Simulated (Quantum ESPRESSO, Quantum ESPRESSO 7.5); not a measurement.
**1T-SnSe2, 1 layer: parallel layout and speed**

Which layout of ranks, pools and threads suits 1T-SnSe2, 1 layer? The physics should not care; the clock does.

Program: Quantum ESPRESSO 7.5. Level of theory: plane-wave DFT, PBE, SG15 norm-conserving pseudopotentials. Results are calculated unless marked as measured.

## Step 1: Set-up

The cell holds 3 atoms: 2 Se and 1 Sn. Cell: a = 3.870 Å, b = 3.870 Å, c = 19.110 Å, α = 90.0°, β = 90.0°, γ = 120.0°. It derives from SnSe2. Vacuum lies along c.

## Step 2: Ground state: 4 ranks, 4 pools, 1 thread a rank

The first run is the reference of the series.

Contents of c0.in:

```
&control
  prefix = 'c0'
  outdir = './out'
  pseudo_dir = './pseudo'
  calculation = 'scf'
  tprnfor = .true.
/
&system
  ibrav = 0
  nat = 3
  ntyp = 2
  ecutwfc = 60
  ecutrho = 240
  occupations = 'smearing'
  smearing = 'fd'
  degauss = 0.004
  assume_isolated = 'esm'
  esm_bc = 'bc1'
/
&electrons
  conv_thr = 1e-07
  mixing_beta = 0.4
  electron_maxstep = 120
  mixing_mode = 'local-TF'
/
ATOMIC_SPECIES
  Se  78.9710  Se_ONCV_PBE-1.2.upf
  Sn  118.7100  Sn_ONCV_PBE-1.2.upf
CELL_PARAMETERS angstrom
  3.87000000000000 0.00000000000000 0.00000000000000
  -1.93500000000000 3.35151831264578 0.00000000000000
  0.00000000000000 0.00000000000000 19.11048904285239
ATOMIC_POSITIONS crystal
  Se  0.666666666667 0.333333333333 -0.055218080451
  Sn  0.000000000000 0.000000000000 0.000000000000
  Se  0.333333333333 0.666666666667 0.055218080451
K_POINTS automatic
  6 6 1 0 0 0
```

Launch:

```console
$ OMP_NUM_THREADS=1 mpirun -n 4 pw.x -nk 4 -in c0.in > c0.out
```

Log:

```text
Program PWSCF v.7.5 starts
[citation notice left out]

     Parallel version (MPI & OpenMP), running on       4 processor cores
     Number of MPI processes:                 4
     Threads/MPI process:                     1

     MPI processes distributed on     1 nodes
[...]
Current dimensions of program PWSCF are:
     Max number of different atomic species (ntypx) = 10
     Max number of k-points (npk) =  40000
     Max angular momentum in pseudopotentials (lmaxx) =  4
     Message from routine setup:
     using ibrav=0 with symmetry is DISCOURAGED, use correct ibrav instead

     K-points division:     npool     =       4
     Subspace diagonalization in iterative solution of the eigenvalue problem:
     a serial algorithm will be used

     G-vector sticks info
     --------------------
     sticks:   dense  smooth     PW     G-vecs:    dense   smooth      PW
     Sum         877     877    253               104891   104891   16307

     Using Slab Decomposition

     bravais-lattice index     =            0
     lattice parameter (alat)  =       7.3132  a.u.
     unit-cell volume          =    1672.7112 (a.u.)^3
     number of atoms/cell      =            3
     number of atomic types    =            2
     number of electrons       =        26.00
     number of Kohn-Sham states=           17
     kinetic-energy cutoff     =      60.0000  Ry
     charge density cutoff     =     240.0000  Ry
     scf convergence threshold =      1.0E-07
     mixing beta               =       0.4000
     number of iterations used =            8  local-TF  mixing
     Exchange-correlation= PBE
                           (   1   4   3   4   0   0   0)

     Effective Screening Medium Method
     =================================
     Boundary Conditions: Vacuum-Slab-Vacuum
     total charge in unit cell        =   0.0000
     grid points for fit at edges     =        4

     celldm(1)=   7.313240  celldm(2)=   0.000000  celldm(3)=   0.000000
     celldm(4)=   0.000000  celldm(5)=   0.000000  celldm(6)=   0.000000

     crystal axes: (cart. coord. in units of alat)
               a(1) = (   1.000000   0.000000   0.000000 )
               a(2) = (  -0.500000   0.866025   0.000000 )
               a(3) = (   0.000000   0.000000   4.938111 )

     reciprocal axes: (cart. coord. in units 2 pi/alat)
               b(1) = (  1.000000  0.577350 -0.000000 )
               b(2) = (  0.000000  1.154701  0.000000 )
               b(3) = (  0.000000 -0.000000  0.202507 )

     PseudoPot. # 1 for Se read from file:
     ./pseudo/Se_ONCV_PBE-1.2.upf
     Pseudo is Norm-conserving, Zval =  6.0
     Generated using ONCVPSP code by D. R. Hamann
     Using radial grid of  602 points,  6 beta functions with:
                l(1) =   0
                l(2) =   0
                l(3) =   1
                l(4) =   1
                l(5) =   2
                l(6) =   2

     PseudoPot. # 2 for Sn read from file:
     ./pseudo/Sn_ONCV_PBE-1.2.upf
     Pseudo is Norm-conserving, Zval = 14.0
     Generated using ONCVPSP code by D. R. Hamann
     Using radial grid of  602 points,  6 beta functions with:
                l(1) =   0
                l(2) =   0
                l(3) =   1
                l(4) =   1
                l(5) =   2
                l(6) =   2

     atomic species   valence    mass     pseudopotential
     Se                6.00    78.97100     Se( 1.00)
     Sn               14.00   118.71000     Sn( 1.00)

     12 Sym. Ops., with inversion, found

   Cartesian axes

     site n.     atom                  positions (alat units)
         1        Se     tau(   1) = (   0.5000000   0.2886751  -0.2726730  )
         2        Sn     tau(   2) = (   0.0000000   0.0000000   0.0000000  )
         3        Se     tau(   3) = (  -0.0000000   0.5773503   0.2726730  )

     number of k points=     7  Fermi-Dirac smearing, width (Ry)=  0.0040
                       cart. coord. in units 2pi/alat
        k(    1) = (   0.0000000   0.0000000   0.0000000), wk =   0.0555556
        k(    2) = (   0.0000000   0.1924501   0.0000000), wk =   0.3333333
        k(    3) = (   0.0000000   0.3849002   0.0000000), wk =   0.3333333
        k(    4) = (   0.0000000  -0.5773503   0.0000000), wk =   0.1666667
        k(    5) = (   0.1666667   0.2886751   0.0000000), wk =   0.3333333
        k(    6) = (   0.1666667   0.4811252   0.0000000), wk =   0.6666667
        k(    7) = (   0.3333333   0.5773503   0.0000000), wk =   0.1111111

     Dense  grid:   104891 G-vectors     FFT dimensions: (  40,  40, 180)

     Estimated max dynamical RAM per process >     135.52 MB

     Estimated total dynamical RAM >     465.27 MB

     Initial potential from superposition of free atoms

     starting charge      25.8775, renormalised to      26.0000

     negative rho (up, down):  2.600E-04 0.000E+00
     Starting wfcs are random

     total cpu time spent up to now is        0.6 secs

     per-process dynamical memory:    76.5 Mb

     Self-consistent Calculation

     iteration #  1     ecut=    60.00 Ry     beta= 0.40
     Davidson diagonalization with overlap
     ethr =  1.00E-02,  avg # of iterations = 36.0

     Threshold (ethr) on eigenvalues was too large:
     Diagonalizing with lowered threshold

     Davidson diagonalization with overlap
     ethr =  4.92E-04,  avg # of iterations = 14.3

     negative rho (up, down):  2.604E-04 0.000E+00

     total cpu time spent up to now is       11.4 secs

     total energy              =    -158.33133608 Ry
     estimated scf accuracy    <       0.12082861 Ry

     iteration #  2     ecut=    60.00 Ry     beta= 0.40
[...]
negative rho (up, down):  1.057E-03 0.000E+00

[...]
total energy              =    -158.29011570 Ry
     estimated scf accuracy    <       0.07274305 Ry

     iteration #  3     ecut=    60.00 Ry     beta= 0.40
[...]
negative rho (up, down):  9.471E-04 0.000E+00

[...]
total energy              =    -158.31870283 Ry
     estimated scf accuracy    <       0.00401741 Ry

     iteration #  4     ecut=    60.00 Ry     beta= 0.40
[...]
c_bands:  2 eigenvalues not converged
     c_bands:  3 eigenvalues not converged
[...]
negative rho (up, down):  1.387E-03 0.000E+00

[...]
total energy              =    -158.32586090 Ry
     estimated scf accuracy    <       0.00150430 Ry

     iteration #  5     ecut=    60.00 Ry     beta= 0.40
[...]
c_bands:  2 eigenvalues not converged
     c_bands:  2 eigenvalues not converged
[...]
negative rho (up, down):  2.497E-03 0.000E+00

[...]
total energy              =    -158.32571881 Ry
     estimated scf accuracy    <       0.00069413 Ry

     iteration #  6     ecut=    60.00 Ry     beta= 0.40
[...]
c_bands:  2 eigenvalues not converged
     c_bands:  1 eigenvalues not converged
[...]
negative rho (up, down):  2.271E-03 0.000E+00

[...]
total energy              =    -158.32601974 Ry
     estimated scf accuracy    <       0.00114492 Ry

     iteration #  7     ecut=    60.00 Ry     beta= 0.40
[...]
c_bands:  1 eigenvalues not converged
[...]
negative rho (up, down):  1.993E-03 0.000E+00

[...]
total energy              =    -158.32590783 Ry
     estimated scf accuracy    <       0.00026369 Ry

     iteration #  8     ecut=    60.00 Ry     beta= 0.40
[...]
negative rho (up, down):  1.665E-03 0.000E+00

[...]
total energy              =    -158.32623452 Ry
     estimated scf accuracy    <       0.00026909 Ry

     iteration #  9     ecut=    60.00 Ry     beta= 0.40
[...]
negative rho (up, down):  1.221E-03 0.000E+00

[...]
total energy              =    -158.32599488 Ry
     estimated scf accuracy    <       0.00034463 Ry

     iteration # 10     ecut=    60.00 Ry     beta= 0.40
[...]
negative rho (up, down):  5.751E-04 0.000E+00

[...]
total energy              =    -158.32618910 Ry
     estimated scf accuracy    <       0.00002924 Ry

     iteration # 11     ecut=    60.00 Ry     beta= 0.40
[...]
negative rho (up, down):  7.463E-04 0.000E+00

[...]
total energy              =    -158.32610549 Ry
     estimated scf accuracy    <       0.00025355 Ry

     iteration # 12     ecut=    60.00 Ry     beta= 0.40
[...]
negative rho (up, down):  7.396E-04 0.000E+00

[...]
total energy              =    -158.32613309 Ry
     estimated scf accuracy    <       0.00001419 Ry

     iteration # 13     ecut=    60.00 Ry     beta= 0.40
[...]
negative rho (up, down):  1.463E-04 0.000E+00

[...]
total energy              =    -158.32619776 Ry
     estimated scf accuracy    <       0.00000521 Ry

     iteration # 14     ecut=    60.00 Ry     beta= 0.40
[...]
c_bands:  1 eigenvalues not converged
[...]
negative rho (up, down):  1.105E-04 0.000E+00

[...]
total energy              =    -158.32614679 Ry
     estimated scf accuracy    <       0.00021248 Ry

     iteration # 15     ecut=    60.00 Ry     beta= 0.40
[...]
negative rho (up, down):  7.630E-05 0.000E+00

[...]
total energy              =    -158.32617696 Ry
     estimated scf accuracy    <       0.00000713 Ry

     iteration # 16     ecut=    60.00 Ry     beta= 0.40
[...]
negative rho (up, down):  2.289E-05 0.000E+00

[...]
total energy              =    -158.32618205 Ry
     estimated scf accuracy    <       0.00000182 Ry

     iteration # 17     ecut=    60.00 Ry     beta= 0.40
[...]
negative rho (up, down):  8.657E-06 0.000E+00

[...]
total energy              =    -158.32618556 Ry
     estimated scf accuracy    <       0.00000029 Ry

     iteration # 18     ecut=    60.00 Ry     beta= 0.40
[...]
negative rho (up, down):  4.073E-06 0.000E+00

[...]
total energy              =    -158.32618618 Ry
     estimated scf accuracy    <       0.00000024 Ry

     iteration # 19     ecut=    60.00 Ry     beta= 0.40
[...]
negative rho (up, down):  2.060E-07 0.000E+00

[...]
total energy              =    -158.32618680 Ry
     estimated scf accuracy    <       0.00000018 Ry

     iteration # 20     ecut=    60.00 Ry     beta= 0.40
[...]
End of self-consistent calculation

          k = 0.0000 0.0000 0.0000 ( 13019 PWs)   bands (ev):

   -27.7875 -27.7875 -27.6370 -27.5863 -27.5863 -21.5264 -18.0841  -9.9273
    -8.0637  -8.0637  -7.6222  -7.6222  -6.6595  -5.0559  -3.1190  -1.5093
    -1.5091

          k = 0.0000 0.1925 0.0000 ( 13051 PWs)   bands (ev):

   -27.8117 -27.7740 -27.6191 -27.5923 -27.5847 -21.2263 -17.9419 -11.1550
    -9.5256  -9.2859  -7.9837  -6.6721  -5.9152  -3.7208  -2.6231  -1.3420
    -0.8651

          k = 0.0000 0.3849 0.0000 ( 13096 PWs)   bands (ev):

   -27.8630 -27.7497 -27.6094 -27.5787 -27.5762 -20.3637 -17.8820 -13.3313
   -10.5290 -10.3267  -7.9009  -6.3660  -6.2872  -3.7991  -1.8648   0.3551
     0.8474

          k = 0.0000-0.5774 0.0000 ( 13146 PWs)   bands (ev):

   -27.8894 -27.7392 -27.6150 -27.5739 -27.5577 -19.4886 -18.3681 -14.0383
   -11.0774 -10.7021  -7.5295  -6.9259  -6.2525  -4.0111  -1.5729   0.9932
     1.5525

          k = 0.1667 0.2887 0.0000 ( 13123 PWs)   bands (ev):

   -27.8379 -27.7678 -27.5995 -27.5964 -27.5771 -20.6366 -17.8166 -12.8127
   -11.0166  -9.4592  -7.7383  -6.9159  -5.8652  -3.4948  -1.5325  -0.2887
    -0.1948

          k = 0.1667 0.4811 0.0000 ( 13154 PWs)   bands (ev):

   -27.8620 -27.7654 -27.6064 -27.5823 -27.5611 -19.5968 -18.1188 -14.3294
   -11.2189 -10.3414  -8.3642  -6.4292  -5.9623  -3.4369  -0.3575   0.2111
     0.7984

[...]
the Fermi energy is    -5.3921 ev

!    total energy              =    -158.32618676 Ry
     estimated scf accuracy    <       0.00000006 Ry
     smearing contrib. (-TS)   =      -0.00000803 Ry
     internal energy E=F+TS    =    -158.32617873 Ry

     The total energy is F=E-TS. E is the sum of the following terms:
     one-electron contribution =     334.35747445 Ry
     hartree contribution      =    -168.90473459 Ry
     xc contribution           =     -23.48574882 Ry
     ewald contribution        =    -300.29316977 Ry

     convergence has been achieved in  20 iterations

     Forces acting on atoms (cartesian axes, Ry/au):

     atom    1 type  1   force =     0.00000000   -0.00000000   -0.20538109
     atom    2 type  2   force =     0.00000000   -0.00000000    0.00000000
     atom    3 type  1   force =    -0.00000000    0.00000000    0.20538109

     Total force =     0.290453     Total SCF correction =     0.000194

[...]
=------------------------------------------------------------------------------=
   JOB DONE.
=------------------------------------------------------------------------------=
[...]
```

Run time: 50 s. Hardware: 4 MPI ranks of Arm Neoverse V1, shared host; peak memory 0.57 GiB.

Numbers from this step:

- free energy: -2154.1375 eV
- energy at zero smearing: -2154.1375 eV
- Fermi energy: -5.392 eV
- valence top, on the run's zero: -5.865 eV
- conduction bottom, on the run's zero: -5.056 eV
- gap by band count: 0.8094 eV
- vacuum line at the lower end of the cell, over the valence top: 5.865 eV
- vacuum line at the upper end of the cell, over the valence top: 5.865 eV

Electrostatic potential energy of an electron; zero at the highest filled level of the SCF mesh. Potential energy, planar mean against z:

```csv
z (Å),"potential energy, planar mean (eV)"
-9.5,5.87
-9.0,5.87
-8.5,5.87
-8.0,5.87
-7.5,5.87
-7.0,5.87
-6.5,5.87
-6.0,5.87
-5.5,5.87
-5.0,5.86
-4.5,5.86
-4.0,5.86
-3.5,5.83
-3.0,5.71
-2.5,5.20
-2.0,3.05
-1.5,-5.12
-1.0,-14.4
-0.5,-11.6
0.0,-13.5
0.5,-11.6
1.0,-14.4
1.5,-5.12
2.0,3.05
2.5,5.20
3.0,5.71
3.5,5.83
4.0,5.86
4.5,5.86
5.0,5.86
5.5,5.87
6.0,5.87
6.5,5.87
7.0,5.87
7.5,5.87
8.0,5.87
8.5,5.87
9.0,5.87
```

The program's own clock; routines nest. Time by routine:

```csv
routine,wall time (s),calls
PWSCF,49.77,1
electrons,48.96,1
c_bands,29.31,21
cegterg,25.93,44
h_psi,22.07,455
fftw,19.35,8684
vloc_psi,19.28,455
mix_rho,15.08,21
ffts,9.75,2358
sum_band,2.34,21
v_of_rho,2.01,21
add_vuspsi,1.4,455
calbec,1.36,463
h_psi:calbec,1.32,455
```

The vacuum levels are read from the outermost 0.7 Å of the cell on either side.

The run needed 20 iterations to bring the estimated error under 1e-07 Ry; the largest force on any atom, held or free, is 5.28 eV/Å, so this geometry is far from relaxed and its levels are not those of the real material.

Inside the slab this potential holds the local part of the pseudopotentials, which can be repulsive at the nuclei; only its value in the vacuum has a meaning of its own.

## Step 3: Self-consistent run: 4 ranks, 2 pools, 1 thread a rank

c1.in, as its differences from the input of step 2:

```diff
@@ -1,3 +1,3 @@
 &control
-  prefix = 'c0'
+  prefix = 'c1'
   outdir = './out'
```

Launch:

```console
$ OMP_NUM_THREADS=1 mpirun -n 4 pw.x -nk 2 -in c1.in > c1.out
```

Log:

```text
[banner, memory and clock lines left out]
Program PWSCF v.7.5 starts
[...]
Message from routine setup:
[...]
number of electrons       =        26.00
     number of Kohn-Sham states=           17
     kinetic-energy cutoff     =      60.0000  Ry
     charge density cutoff     =     240.0000  Ry
[...]
number of k points=     7  Fermi-Dirac smearing, width (Ry)=  0.0040
[...]
Dense  grid:   104891 G-vectors     FFT dimensions: (  40,  40, 180)
[...]
negative rho (up, down):  2.600E-04 0.000E+00
     Starting wfcs are random
[...]
negative rho (up, down):  2.203E-04 0.000E+00
[...]
estimated scf accuracy    <       0.12100939 Ry
[...]
negative rho (up, down):  7.345E-04 0.000E+00
[...]
estimated scf accuracy    <       0.07381403 Ry
[...]
negative rho (up, down):  4.715E-04 0.000E+00
[...]
estimated scf accuracy    <       0.00540866 Ry
[...]
negative rho (up, down):  7.192E-04 0.000E+00
[...]
estimated scf accuracy    <       0.00147403 Ry
[...]
negative rho (up, down):  1.683E-03 0.000E+00
[...]
estimated scf accuracy    <       0.00074319 Ry
[...]
negative rho (up, down):  1.591E-03 0.000E+00
[...]
estimated scf accuracy    <       0.00044649 Ry
[...]
negative rho (up, down):  1.528E-03 0.000E+00
[...]
estimated scf accuracy    <       0.00001617 Ry
[...]
negative rho (up, down):  1.352E-03 0.000E+00
[...]
estimated scf accuracy    <       0.00018168 Ry
[...]
negative rho (up, down):  9.081E-04 0.000E+00
[...]
estimated scf accuracy    <       0.00017589 Ry
[...]
negative rho (up, down):  6.516E-04 0.000E+00
[...]
estimated scf accuracy    <       0.00008981 Ry
[...]
negative rho (up, down):  1.802E-04 0.000E+00
[...]
estimated scf accuracy    <       0.00012245 Ry
[...]
negative rho (up, down):  1.459E-04 0.000E+00
[...]
estimated scf accuracy    <       0.00001282 Ry
[...]
negative rho (up, down):  7.457E-05 0.000E+00
[...]
estimated scf accuracy    <       0.00000524 Ry
[...]
negative rho (up, down):  1.440E-05 0.000E+00
[...]
estimated scf accuracy    <       0.00000045 Ry
[...]
the Fermi energy is    -5.3911 ev
!    total energy              =    -158.32618675 Ry
     estimated scf accuracy    <       0.00000002 Ry
     smearing contrib. (-TS)   =      -0.00000806 Ry
     internal energy E=F+TS    =    -158.32617869 Ry
[...]
one-electron contribution =     334.35937070 Ry
     hartree contribution      =    -168.90661701 Ry
     xc contribution           =     -23.48576260 Ry
     ewald contribution        =    -300.29316977 Ry
     convergence has been achieved in  15 iterations
[...]
Total force =     0.290701     Total SCF correction =     0.000019
[...]
```

It took 35 s on 4 MPI ranks; peak memory 0.35 GiB.

This step gave:

```
Fermi energy                                                   : -5.391 eV
valence top, on the run's zero                                 : -5.864 eV
conduction bottom, on the run's zero                           : -5.055 eV
gap by band count                                              : 0.8088 eV
vacuum line at the lower end of the cell, over the valence top : 5.864 eV
vacuum line at the upper end of the cell, over the valence top : 5.864 eV
```

The program's own clock; routines nest. Time by routine:

```csv
routine,wall time (s),calls
PWSCF,34.52,1
electrons,33.92,1
c_bands,25.99,16
cegterg,24.75,68
h_psi,21.28,765
vloc_psi,18.85,765
fftw,18.74,14654
mix_rho,5.29,16
ffts,3.19,1738
sum_band,1.8,16
calbec,1.21,781
add_vuspsi,1.19,765
h_psi:calbec,1.17,765
v_of_rho,0.75,16
```

Counted from each run's own zero (the valence top), the vacuum level differs from the first run's by -1 meV.

[end of part 1 of 3]

[Logs are printed without paths, hosts, clocks, repeated set-up lines and the standing remarks that a program may print on its own settings, such as how far it seeks lower states.]

[Hosts, paths, dates, database ids (printed as entryN), source tags and the programs' standing remarks are cut or masked in the printed files.]

[Maps of the electrostatic potential energy from the unnamed code leave out the sawtooth potential of an applied field or a dipole correction, so their vacuum need not be flat; planar profiles and work functions include it.]
